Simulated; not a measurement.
# The 1T-MnSe2 bilayer (AA) between two gates, part 3 of 3

How do the bands of the 1T-MnSe2 bilayer (AA) follow a displacement field between two gates?

Plane-wave DFT, LDA, built-in PAW (the session's first sound run).

So far. Step 6 (Gated layer, displacement field 3.62 V/nm): There is no gap.

## Step 7: Gated layer, displacement field -3.62 V/nm

input.yaml

```yaml
crystal:
  lattice:
    - [3.3142568689, 0.0, 0.0]
    - [-1.6571284345, 2.8702306432, 0.0]
    - [0.0, 0.0, 47.3363820388]
  atoms:
    - { symbol: Se, position: [0.6666666667, 0.3333333333, 0.4098327579], spin: -0.05 }
    - { symbol: Mn, position: [0.0, 0.0, 0.4407406678], spin: 2.32 }
    - { symbol: Se, position: [0.3333333333, 0.6666666667, 0.4707840881], spin: -0.04 }
    - { symbol: Se, position: [0.6666666667, 0.3333333333, 0.5292159119], spin: -0.04 }
    - { symbol: Mn, position: [0.0, 0.0, 0.5592593322], spin: 2.32 }
    - { symbol: Se, position: [0.3333333333, 0.6666666667, 0.5901672421], spin: -0.05 }
  periodic: [true, true, false]
  symmetry: { detect: true }
magnetization:
  spin_polarized: true
kpoints:
  mp_grid: { grid: [24, 24, 1] }
  band_path:
    path: [[0, 0, 0], [0.5, 0, 0], [0.33333333, 0.33333333, 0], [0, 0, 0]]
    npoints: 16
hamiltonian:
  xc: lda
scf:
  occupations: { method: fermi_dirac, width: 0.02585 }
  convergence: { dr2_threshold: 1.0e-10 }
output:
  forces: true
  eigenvalues: true
  dos: { projected: true, e_range: [-3, 3], de: 0.01 }
  write_potential: true
  write_density: true
  volumetric_format: npy
  elf: true
external_charges:
  - { charge: 0, barrier: 10, axis: 3, height: 32.436, sigma: 0.25 }
  - { charge: 0.019025, axis: 3, height: 33.936, sigma: 0.5 }
  - { charge: 0, barrier: 10, axis: 3, height: 14.9, sigma: 0.25 }
  - { charge: -0.019025, axis: 3, height: 13.4, sigma: 0.5 }
```

Started as:

```console
$ dft run input.yaml --threads 4 --pin off --max-ram 12288MiB --backend cpu --events-out ev --progress --plain --runs-dir out
```

Numbers of over 12 decimals in the logs are rounded to 6 here.

The log of the run:

```text
[...]
Crystal: 6 atoms, lattice volume = 450.296 Å³
Basis set: ecut = 420 eV, 8943 PW (Γ)
Bands: 60, of which v1, the nominal top of the filled ones, is band 47 counted from 1 (46 counted from 0)
Symmetry: 6 space group operations
k-points: 61 of 576 (time reversal used)
[...]
Starting moments: Σ|m| = 4.82 μB on 6 of 6 sites
[...]
k-point 0 ↑: bands = [... 43 lower, -7.0552, -6.9892, -5.6161, -4.7068, -4.7068, -4.5508, -4.5508, -2.8526, ... 9 higher]
  k-point 1 ↑: bands = [... 43 lower, -7.0505, -6.9890, -5.6716, -4.7622, -4.7251, -4.6678, -4.5626, -3.0167, ... 9 higher]
  k-point 2 ↑: bands = [... 43 lower, -7.0490, -6.9904, -5.8302, -5.0386, -4.8165, -4.7821, -4.6034, -3.4012, ... 9 higher]
  k-point 60 ↓: bands = [... 43 lower, -7.8219, -4.7648, -4.7496, -4.5051, -4.5012, -4.3031, -4.2980, -3.4407, ... 9 higher]
[key lines of the parts left out:]
SCF converged after 24 iterations
Magnetization: 4.7760 μB (49.3880 up, 44.6120 down)
Free energy (F): -29217.800242 eV
Fermi energy:    -5.359284 eV
```

Run time: 6.4 min. Hardware: 4 threads of Arm Neoverse V1, shared host; peak memory 3.2 GiB; 25 min of CPU time.

The density of states has structure finer than the step of the table below, so its rows give means over 0.1 eV, whole bins alone (the curve runs from -3 to 1.99 eV). Peaks (eV: height): total -2.58: 9.61, -1.69: 9.82, -1.63: 11.2, -1.57: 10.2, 0.82: 16.3, 0.94: 13.7, 1.08: 19.1; up -2.41: 5.22, -1.69: 7.48, -1.63: 8.98, -1.57: 6.55, -1.35: 5.53, -1.03: 5.29, 1.81: 5.11; down -2.58: 6.95, -2.53: 6.66, 0.08: 3.98, 0.82: 13.8, 0.94: 11.8, 1.08: 17.8, 1.26: 6.14.

Table of density of states by energy, zero at the Fermi level; means over each step; values in states/eV a cell:

| energy (eV) | total | up | down |
| --- | --- | --- | --- |
| -2.9 | 5.87 | 2.49 | 3.38 |
| -2.8 | 5.74 | 2.37 | 3.37 |
| -2.7 | 6.62 | 2.36 | 4.26 |
| -2.6 | 8.02 | 2.60 | 5.41 |
| -2.5 | 7.68 | 3.17 | 4.51 |
| -2.4 | 6.13 | 3.83 | 2.30 |
| -2.3 | 5.50 | 3.41 | 2.09 |
| -2.2 | 4.86 | 2.87 | 1.99 |
| -2.1 | 5.17 | 3.07 | 2.09 |
| -2.0 | 5.27 | 3.09 | 2.18 |
| -1.9 | 4.75 | 2.18 | 2.57 |
| -1.8 | 6.23 | 3.79 | 2.44 |
| -1.7 | 6.67 | 4.31 | 2.36 |
| -1.6 | 8.69 | 6.03 | 2.66 |
| -1.5 | 6.55 | 4.43 | 2.12 |
| -1.4 | 4.12 | 2.28 | 1.84 |
| -1.3 | 5.58 | 3.98 | 1.60 |
| -1.2 | 4.59 | 3.41 | 1.18 |
| -1.1 | 4.52 | 3.52 | 1.00 |
| -1.0 | 5.20 | 4.28 | 0.921 |
| -0.9 | 4.06 | 3.13 | 0.927 |
| -0.8 | 4.60 | 3.53 | 1.08 |
| -0.7 | 3.79 | 2.83 | 0.962 |
| -0.6 | 3.40 | 2.46 | 0.946 |
| -0.5 | 2.71 | 1.98 | 0.731 |
| -0.4 | 2.58 | 1.67 | 0.916 |
| -0.3 | 2.76 | 1.37 | 1.38 |
| -0.2 | 2.79 | 1.12 | 1.67 |
| -0.1 | 2.79 | 0.998 | 1.79 |
| 0.0 | 3.21 | 0.923 | 2.29 |
| 0.1 | 4.23 | 0.856 | 3.37 |
| 0.2 | 3.91 | 0.831 | 3.08 |
| 0.3 | 2.80 | 0.878 | 1.93 |
| 0.4 | 2.67 | 1.05 | 1.62 |
| 0.5 | 3.26 | 1.67 | 1.59 |
| 0.6 | 2.59 | 1.69 | 0.905 |
| 0.7 | 1.59 | 1.51 | 0.0850 |
| 0.8 | 7.45 | 2.01 | 5.43 |
| 0.9 | 10.00 | 1.75 | 8.24 |
| 1.0 | 10.6 | 2.40 | 8.22 |
| 1.1 | 11.9 | 1.39 | 10.6 |
| 1.2 | 5.27 | 1.77 | 3.50 |
| 1.3 | 4.46 | 1.81 | 2.65 |
| 1.4 | 4.07 | 2.92 | 1.15 |
| 1.5 | 2.17 | 2.17 | 0 |
| 1.6 | 2.53 | 2.51 | 0.0189 |
| 1.7 | 3.89 | 2.78 | 1.11 |
| 1.8 | 5.07 | 3.64 | 1.43 |
| 1.9 | 6.52 | 4.35 | 2.18 |

There is no gap.

## Step 8: Gated layer, displacement field 5.43 V/nm

input.yaml: that of step 7 with these lines changed.

```diff
@@ -36,4 +36,4 @@
   - { charge: 0, barrier: 10, axis: 3, height: 32.436, sigma: 0.25 }
-  - { charge: 0.019025, axis: 3, height: 33.936, sigma: 0.5 }
+  - { charge: -0.028538, axis: 3, height: 33.936, sigma: 0.5 }
   - { charge: 0, barrier: 10, axis: 3, height: 14.9, sigma: 0.25 }
-  - { charge: -0.019025, axis: 3, height: 13.4, sigma: 0.5 }
+  - { charge: 0.028538, axis: 3, height: 13.4, sigma: 0.5 }
```

The log of the run:

```text
[...]
Crystal: 6 atoms, lattice volume = 450.296 Å³
Basis set: ecut = 420 eV, 8943 PW (Γ)
Bands: 60, of which v1, the nominal top of the filled ones, is band 47 counted from 1 (46 counted from 0)
Symmetry: 6 space group operations
k-points: 61 of 576 (time reversal used)
[...]
Starting moments: Σ|m| = 4.82 μB on 6 of 6 sites
[...]
k-point 0 ↑: bands = [... 43 lower, -7.0798, -6.9860, -5.6273, -4.7193, -4.7193, -4.5607, -4.5607, -2.8645, ... 9 higher]
  k-point 1 ↑: bands = [... 43 lower, -7.0758, -6.9853, -5.6827, -4.7754, -4.7376, -4.6772, -4.5726, -3.0287, ... 9 higher]
  k-point 2 ↑: bands = [... 43 lower, -7.0745, -6.9867, -5.8414, -5.0503, -4.8272, -4.7944, -4.6136, -3.4135, ... 9 higher]
  k-point 60 ↓: bands = [... 43 lower, -7.8209, -4.7795, -4.7574, -4.5178, -4.5120, -4.3151, -4.3074, -3.4553, ... 9 higher]
[key lines of the parts left out:]
SCF converged after 24 iterations
Magnetization: 4.7760 μB (49.3880 up, 44.6120 down)
Free energy (F): -29217.761104 eV
Fermi energy:    -5.370413 eV
```

Elapsed: 6.2 min, on 4 threads; peak memory 3.2 GiB.

There is no gap.

## Step 9: The series together

This step: plane-wave DFT, LDA, built-in PAW; response to a displacement field between two gates.

The potential behind each gate is read from every run and counted from the uncharged case.

This step gave:

| Property | Result |
| --- | --- |
| electrostatic distance between the gates | 9.659 Å |
| geometric distance between the gates | 20.54 Å |

Electron's potential behind the upper gate less behind the lower, less the value without field. Table of step of the electron's potential energy between the gates by displacement field D/eps0:

| displacement field D/eps0 (V/nm) | step of the electron's potential energy between the gates (eV) |
| --- | --- |
| -3.62 | -3.50 |
| -1.81 | -1.75 |
| 0.00 | 0 |
| 1.81 | 1.75 |
| 3.62 | 3.50 |
| 5.43 | 5.24 |

The total moment stays at 4.78 μB for displacement field D/eps0 from -3.62 to 5.43 V/nm.

By hand: 5.43 V/nm over the 20.54 Å between the sheets would give 11.15 V in vacuum; the run has 5.24 V, as over 9.66 Å.

## Step 10: Varying the input: hamiltonian.dispersion = "d3bjatm"

This step: plane-wave DFT, LDA, built-in PAW, but for the change named below.

A run with a changed input: it repeats the earlier run at 1.81 V/nm with hamiltonian.dispersion to d3bjatm.

input.yaml: that of step 8 with these lines changed.

```diff
@@ -23,2 +23,3 @@
   xc: lda
+  dispersion: d3bjatm
 scf:
@@ -29,3 +30,2 @@
   eigenvalues: true
-  dos: { projected: true, e_range: [-3, 3], de: 0.01 }
   write_potential: true
@@ -33,7 +33,6 @@
   volumetric_format: npy
-  elf: true
 external_charges:
   - { charge: 0, barrier: 10, axis: 3, height: 32.436, sigma: 0.25 }
-  - { charge: -0.028538, axis: 3, height: 33.936, sigma: 0.5 }
+  - { charge: -0.009513, axis: 3, height: 33.936, sigma: 0.5 }
   - { charge: 0, barrier: 10, axis: 3, height: 14.9, sigma: 0.25 }
-  - { charge: 0.028538, axis: 3, height: 13.4, sigma: 0.5 }
+  - { charge: 0.009513, axis: 3, height: 13.4, sigma: 0.5 }
```

The log of the run:

```text
Warning: the engine holds no damping parameters fitted to this dispersion correction and functional, so the run takes those fitted to pbe (hamiltonian.dispersion, under Limitations)
[...]
Crystal: 6 atoms, lattice volume = 450.296 Å³
Basis set: ecut = 420 eV, 8943 PW (Γ)
Bands: 60, of which v1, the nominal top of the filled ones, is band 47 counted from 1 (46 counted from 0)
Symmetry: 6 space group operations
k-points: 61 of 576 (time reversal used)
[...]
Starting moments: Σ|m| = 4.82 μB on 6 of 6 sites
[...]
SCF iter  24: F=-29219.685050 eV  HF=-29219.685050 eV  |F-HF|=1.05e-9  |Δ(HF+E_count)|=   6.53e-9  Δρ=9.22e-9 (↑8.50e-9 ↓9.22e-9)  dr2=1.79e-12  dr2_m=1.65e-14  M=4.776 μB ∫|m|=5.320 μB  ethr=1.00e-12  ⟨swp⟩=7.5  Hψ=38043  notcnv=0
SCF 1 converged in 24 iterations: F = -29219.685050 eV  dr2 = 1.79e-12
[...]
SCF converged after 24 iterations
Magnetization: 4.7760 μB (49.3880 up, 44.6120 down)
Absolute magnetization: 5.3098 μB (∫|ρ↑−ρ↓|, with the PAW one-centre terms)
[...]
Per-site moments (μB) at R_I (Å): [(-0.042434, 0.993603), (2.328809, 0.983441), (-0.041956, 0.983441), (-0.041558, 0.983441), (2.336386, 0.983441), (-0.043931, 0.993603)]
Free energy (F): -29219.685050 eV
[...]
Internal energy: -29219.678188 eV  (E = F + TS)
E sigma→0 (E₀):  -29219.681619 eV
Entropy (-TS):   -0.006862 eV (-1.144 meV/atom)
Fermi energy:    -5.352481 eV
[...]
--- Forces (eV/Å), atoms and charges each counted from 1 ---
  atom   1  Se     0.00000000     0.00000000     0.10661035
  atom   2  Mn    -0.00000000    -0.00000000     0.04908612
  atom   3  Se    -0.00000000    -0.00000000     0.02022321
  atom   4  Se     0.00000000     0.00000000    -0.03237347
  atom   5  Mn     0.00000000     0.00000000    -0.03919182
  atom   6  Se    -0.00000000    -0.00000000    -0.10419790
  external charge   1     0.00000000     0.00000000     0.00032605
  external charge   2     0.00000000     0.00000000    -0.00086077
  external charge   3     0.00000000     0.00000000    -0.00049923
  external charge   4     0.00000000     0.00000000     0.00086066
  max |Σ_I F_I| component, the external charges' with the atoms': 1.68e-5 eV/Å
--- Band table (eV; the first three rows and the last of 122) ---
  k-point 0 ↑: bands = [... 43 lower, -7.0361, -6.9951, -5.6094, -4.6991, -4.6991, -4.5447, -4.5447, -2.8453, ... 9 higher]
  k-point 1 ↑: bands = [... 43 lower, -7.0299, -6.9964, -5.6648, -4.7542, -4.7175, -4.6621, -4.5565, -3.0094, ... 9 higher]
  k-point 2 ↑: bands = [... 43 lower, -7.0277, -6.9983, -5.8234, -5.0314, -4.8100, -4.7746, -4.5972, -3.3937, ... 9 higher]
  k-point 60 ↓: bands = [... 43 lower, -7.8267, -4.7547, -4.7460, -4.4969, -4.4950, -4.2953, -4.2927, -3.4306, ... 9 higher]
```

Run time: 6 min. Hardware: 4 threads; peak memory 3.2 GiB; 23 min of CPU time.

Numbers from this step:

* energy at zero smearing: -29219.6816 eV
* site moments: -0.04243, 2.329, -0.04196, -0.04156, 2.336, -0.04393 μB
* potential beyond the upper barrier and gate, less the barrier, from the Fermi level: 6.227 eV

Deep bands are left out, so band numbers here count from the lowest band kept and differ from the log's. Electronic bands along the path, in eV, zero at the Fermi level; # counts the bands kept:

| point | up #15 | up #16 | up #17 | up #18 | down #11 | down #12 | down #13 | down #14 |
| --- | --- | --- | --- | --- | --- | --- | --- | --- |
| Γ | 0.65 | 0.65 | 0.81 | 0.81 | -0.08 | -0.08 | 0.22 | 0.66 |
| halfway | -0.81 | -0.41 | -0.09 | 0.13 | -1.06 | -0.95 | -0.22 | -0.08 |
| M | -1.58 | -1.33 | -1.18 | -1.11 | -1.50 | -1.27 | -0.55 | -0.37 |
| halfway | -1.34 | -1.29 | -1.08 | -0.83 | -2.45 | -2.16 | 0.19 | 0.38 |
| K | -1.18 | -1.18 | -0.91 | -0.91 | -2.50 | -2.47 | 0.60 | 0.61 |
| halfway | -0.90 | -0.65 | -0.57 | 0.03 | -1.51 | -1.13 | 0.16 | 0.26 |
| Γ | 0.65 | 0.65 | 0.81 | 0.81 | -0.08 | -0.08 | 0.22 | 0.66 |

Force by atom:

| atom | x (eV/Å) | y (eV/Å) | z (eV/Å) | size |
| --- | --- | --- | --- | --- |
| Se1 | 0.000 | 0.000 | 0.107 | 0.107 |
| Mn2 | 0.000 | 0.000 | 0.049 | 0.049 |
| Se3 | 0.000 | 0.000 | 0.020 | 0.020 |
| Se4 | 0.000 | 0.000 | -0.032 | 0.032 |
| Mn5 | 0.000 | 0.000 | -0.039 | 0.039 |
| Se6 | 0.000 | 0.000 | -0.104 | 0.104 |

| quantity | this run | earlier run | difference |
| --- | --- | --- | --- |
| total moment (μB) | 4.776 | 4.776 | 0 |
| potential beyond the upper barrier and gate, less the barrier, from the Fermi level (eV) | 6.227 | 6.227 | 0 |

Nothing in the table moves by 0.01 in its unit.

## Step 11: The same run with other settings

This step: plane-wave DFT, LDA, built-in PAW.

Another changed input: it repeats the earlier run at 1.81 V/nm with scf.n_extra_bands to 2 and scf.mixing.preconditioner to none.

input.yaml: that of step 10 with these lines changed.

```diff
@@ -23,3 +23,2 @@
   xc: lda
-  dispersion: d3bjatm
 scf:
@@ -27,2 +26,4 @@
   convergence: { dr2_threshold: 1.0e-10 }
+  n_extra_bands: 2
+  mixing: { preconditioner: none }
 output:
```

The log of the run:

```text
Error: inconsistent input (scf.n_extra_bands): n_bands = 49 cannot host the net starting moment |Σ_I m_I| = 4.4600 μB: with N_el = 94 the majority spin channel must hold (N_el + |M|)/2 = 49.2300 electrons at no more than one per band — at least 50 bands (49 bands cap the reachable moment at 2·n_bands − N_el = 4.0000 μB); raise scf.n_extra_bands until at least 50 bands are solved (omitted, it auto-derives to 60) or lower the seeds (crystal.atoms[].spin / magnetization.per_species / magnetization.initial_magnetization)
```

Wall time 0.1 s (4 threads); peak memory 0.09 GiB.

The program refused the input before any cycle.

The program's message: “Error: inconsistent input (scf.n_extra_bands): n_bands = 49 cannot host the net starting moment |Σ_I m_I| = 4.4600 μB: with N_el = 94 the majority spin channel must hold (N_el + |M|)/2 = 49.2300 elect …”

## Step 12: Outcome

- gap with uncharged gates: none
- electrostatic distance between the gates: 9.66 Å
- geometric distance between the gates: 20.5 Å
- gap at 5.43 V/nm: none

**Reading.** The stack has no gap, with or without a field of 5.4 V/nm. The layers screen the field: the voltage is that of a vacuum gap 10.9 Å narrower than the real distance. The gates are charged sheets behind model barriers, not atoms. Gaps are the smaller of those on the path and on the mesh; band edges between these points would make them smaller still. The magnetic order is the one reached from the typed start; other orders were not compared. Spin-orbit coupling is left out.

[Logs are printed without paths, hosts, clocks, repeated set-up lines and the standing remarks that a program may print on its own settings, such as how far it seeks lower states.]

[Hosts, paths, dates, database ids (printed as entryN), source tags and the programs' standing remarks are cut or masked in the printed files.]

[Maps of the electrostatic potential energy from the program leave out the sawtooth potential of an applied field or a dipole correction, so their vacuum need not be flat; planar profiles and work functions include it.]

[The density of states shown here was stored with 400 of the rows of the run's finer table, so its peaks can read low, often by over a quarter, or be missed, and its means over a window can be off by a tenth or more.]
